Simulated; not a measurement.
# Band gap of MoSSe/WS2 (heterobilayer) from density functionals to GW, part 2 of 2

Aim: the gap of MoSSe/WS2 (heterobilayer) at several levels of theory on one structure, with the time that each takes.

Density functionals, hybrids and G0W0, plane waves, PAW. Known limits of the many-body steps: finite bands, screening cutoff and k mesh; no spin-orbit coupling in G0W0.

So far. Step 3 (LDA+SOC on the 9×9×1 mesh): Over mesh and listed points the gap is 0.856 eV, from k = Γ to k = (0.167, 0.167, 0.000). The least direct gap found is 1.346 eV, at k = (0.333, 0.333, 0.000). On the 9×9×1 mesh alone the same run gives 0.921 eV, so that mesh misses an edge of LDA+SOC: 0.921 − 0.856 = +0.065 eV. LDA+SOC against LDA: 0.856 − 0.876 = −0.020 eV, with the same mesh, set of files (read in its fully relativistic form for the spin-orbit run) and cutoff, and both edges at the same k points.

## 5. G0W0@LDA, 9×9×1 mesh, 530 empty bands, screening to 75 eV, PAW set soft_1 files

G0W0 replaces the xc potential by a self-energy built once from the orbitals of the start. Levels are corrected in the window of bands that the input names, at points of the mesh.

This step: G0W0 on LDA, plane waves, PAW; PAW set soft_1.

input.yaml

```yaml
crystal:
  lattice:
    - [3.1550065893, 0.0, 0.0]
    - [-1.5775032947, 2.7323158554, 0.0]
    - [0.0, 0.0, 41.7]
  atoms:
    - { symbol: Mo, position: [0.3333333333, 0.6666666667, 0.4301214285] }
    - { symbol: S, position: [0.6666666667, 0.3333333333, 0.4668163373] }
    - { symbol: Se, position: [0.6666666667, 0.3333333333, 0.3893680195] }
    - { symbol: W, position: [0.0, 0.0, 0.5734614976] }
    - { symbol: S, position: [0.3333333333, 0.6666666667, 0.6106319805] }
    - { symbol: S, position: [0.3333333333, 0.6666666667, 0.5362741724] }
  periodic: [true, true, false]
kpoints:
  mp_grid: { grid: [9, 9, 1] }
hamiltonian:
  xc: lda
  pseudopotentials: { kind: paw, paw: { folder: soft_1 }, xc_functional: pbe }
scf:
  occupations: { method: fixed }
  convergence: { dr2_threshold: 1.0e-10 }
gw:
  n_empty_bands: 530
  ecut_chi: 75.0
  qp_bands: [v2, c2]
  qp_kpoints: band_edges
  screening: { model: contour_deformation }
```

Started as:

```bash
$ dft run input.yaml --threads 2 --pin off --max-ram 92160MiB --backend cuda --events-out ev --progress --plain --runs-dir out --devices 1 --max-vram 13GiB
```

Numbers of over 12 decimals in the logs are rounded to 6 here.

What it wrote:

```text
GPUs: using 1 of 1 available (devices: 1).
[...]
GPU FFT provider: cuFFT
GPU libraries: cuBLAS 13.8.2, cuFFT 12.4.0, cuSOLVER 12.3.4
Crystal: 6 atoms, lattice volume = 359.474 Å³
Basis set: ecut = 420 eV, 6919 PW (Γ)
Bands: 38, of which v1, the nominal top of the filled ones, is band 31 counted from 1 (30 counted from 0)
Symmetry: 6 space group operations
[...]
k-points: 12 of 81 (time reversal used)
[...]
4    33     -3.2676   -14.7180    -4.5186   -20.0950  0.7182    -2.3836    -2.4091  root *
[...]
11    30     -5.8766   -19.0368     0.4769   -18.8459  0.7340    -5.5917    -5.5905  root
    11    31     -5.5952   -18.9231     0.4686   -18.6179  0.7487    -5.4322    -5.4318  root
    11    32     -4.0174   -16.0638    -3.8343   -20.7874  0.7292    -3.1079    -3.1282  root
    11    33     -3.7532   -15.8112    -3.5627   -20.2031  0.7499    -2.9101    -2.9241  root
[key lines of the parts left out:]
SCF converged after 18 iterations
Free energy (F): -22970.631599 eV
Fermi energy:    -5.072855 eV
```

Wall time 1.8 min (1 × NVIDIA H100 80GB HBM3 (shared by 6 runs) with 2 threads of AMD EPYC 7R13 (Zen 3), shared host); peak memory 2.8 GiB; 2.7 min of CPU time.

Numbers from this step:

```yaml
bands_summed: 561
plane_waves_in_the_screening_matrix: 515
g0w0_gap_over_the_corrected_points: 1.572 eV
k_of_the_valence_top: 0, 0, 0
k_of_the_conduction_bottom: 0.1111, 0.2222, 0
starting_gap_on_the_mesh: 0.9476 eV
z_at_the_valence_top: 0.7444
z_at_the_conduction_bottom: 0.7431
least_direct_g0w0_gap_over_the_corrected_points: 2.304 eV
```

Over 11 of 12 irreducible mesh points the G0W0 gap is 1.572 eV, from k = Γ to k = (0.111, 0.222, 0.000). The LDA gap of this run on the mesh is 0.948 eV. The two states that bound the G0W0 gap lie that far apart at the start, so the correction of the gap is 1.572 − 0.948 = +0.624 eV. The program's warnings for this run: eigensolver not converged; metallic iterate.

## 6. The ladder

Each gap is the least one over the points named; times are wall times on shared hosts, not benchmarks. A G0W0 time includes the run's own self-consistent start. Runs with listed points see these and the mesh alone, so an edge that moves elsewhere is missed. Rows marked * are further runs, not shown as steps, whose inputs differ from the G0W0 step on the same start in the columns given; solver thresholds can differ too.

```
    level   mesh       files, cutoff  bands summed, screening                            points  gap (eV)  valence top      conduction bottom  least direct gap (eV)     time
      LDA  9×9×1  soft_1 PAW, 420 eV                        -                     mesh and path     0.876            Γ  (0.167, 0.167, 0.000)                  1.578    7.7 s
  LDA+SOC  9×9×1  soft_1 PAW, 420 eV                        -            mesh and listed points     0.856            Γ  (0.167, 0.167, 0.000)                  1.346     12 s
    HSE06  9×9×1  soft_1 PAW, 420 eV                        -            mesh and listed points     1.459            Γ  (0.167, 0.167, 0.000)                  2.037     64 s
G0W0@LDA*  9×9×1  soft_1 PAW, 420 eV               245, 41 eV  11 of 12 irreducible mesh points     1.524            Γ  (0.111, 0.222, 0.000)                  2.335     53 s
 G0W0@LDA  9×9×1  soft_1 PAW, 420 eV               561, 75 eV  11 of 12 irreducible mesh points     1.572            Γ  (0.111, 0.222, 0.000)                  2.304  1.8 min
```

## 7. Results

```
LDA, over mesh and path                                            : 0.876 eV
LDA+SOC, over mesh and listed points                               : 0.856 eV
HSE06, over mesh and listed points                                 : 1.459 eV
G0W0@LDA (561 bands, 9×9×1), over 11 of 12 irreducible mesh points : 1.572 eV
known limits                                                       : finite bands, screening cutoff and k mesh; no spin-orbit coupling in G0W0
```

What this shows: The rows run from 0.856 eV (LDA+SOC) to 1.572 eV (G0W0@LDA (561 bands, 9×9×1)). They differ in bands and screening cutoff of G0W0 and the points over which the gap was sought as well as in level, so only pairs that share these are like for like. LDA+SOC against LDA: 0.856 − 0.876 = −0.020 eV, with the same mesh, set of files (read in its fully relativistic form for the spin-orbit run) and cutoff, and both edges at the same k points. The spin-orbit run sees mesh and listed points alone, so its gap is an upper bound: the coupling can move an edge off these points, the more so as this crystal has no centre of inversion, and the change over the zone, its sign included where it is small, is not known. HSE06 against LDA: 1.459 − 0.876 = +0.583 eV, with the same mesh, files and cutoff, and both edges at the same k points. G0W0@LDA (561 bands, 9×9×1) moves the gap of its own start on the mesh by 1.572 − 0.948 = +0.624 eV, between the same two levels. Over mesh and path, LDA puts the conduction bottom at k = (0.167, 0.167, 0.000), where no G0W0 correction was computed. The G0W0 gap over the whole zone is therefore not known from this run; at its settings it can only be equal to or under the 1.572 eV found, and no correction is carried over from another point. For the start itself the gap is 0.876 eV over mesh and path and 0.948 eV on the mesh of the G0W0 run. What spin-orbit coupling does to the G0W0 levels was not computed, so no sum with the G0W0 gap is formed. For G0W0@LDA: from 245 bands and 41 eV to 561 bands and 75 eV the gap moves by 1.572 − 1.524 = +0.048 eV; bands and screening cutoff rise together, so their parts are not told apart. Two runs can't test a law of convergence, so the limit is not known. For G0W0@LDA (561 bands, 9×9×1): the program's warnings for this run: eigensolver not converged; metallic iterate. For the further run with 245 bands on the 9×9×1 mesh, the program warns: metallic iterate. The G0W0 runs are scalar-relativistic. No pair of G0W0 runs that differ in the mesh alone is shown (9×9×1 is a supercell whose nearest images lie 28 Å apart), so the error from the mesh is not known here. G0W0 is shown with one set of atomic data (soft_1 PAW), so the error from the files is not known here.

[Paths, hosts, dates, memory and timing lines, banners, echoed tables and standing remarks are left out of the program output.]

[Logs are printed without paths, hosts, clocks, repeated set-up lines and the standing remarks that a program may print on its own settings, such as how far it seeks lower states.]

[Runs of the session that timed out or met a known fault of the program may be left out.]

[Cells called generated may have been cut or substituted from an entry of the Crystallography Open Database or the Materials Project.]

[Hosts, paths, dates, database ids (printed as entryN), source tags and the programs' standing remarks are cut or masked in the printed files.]
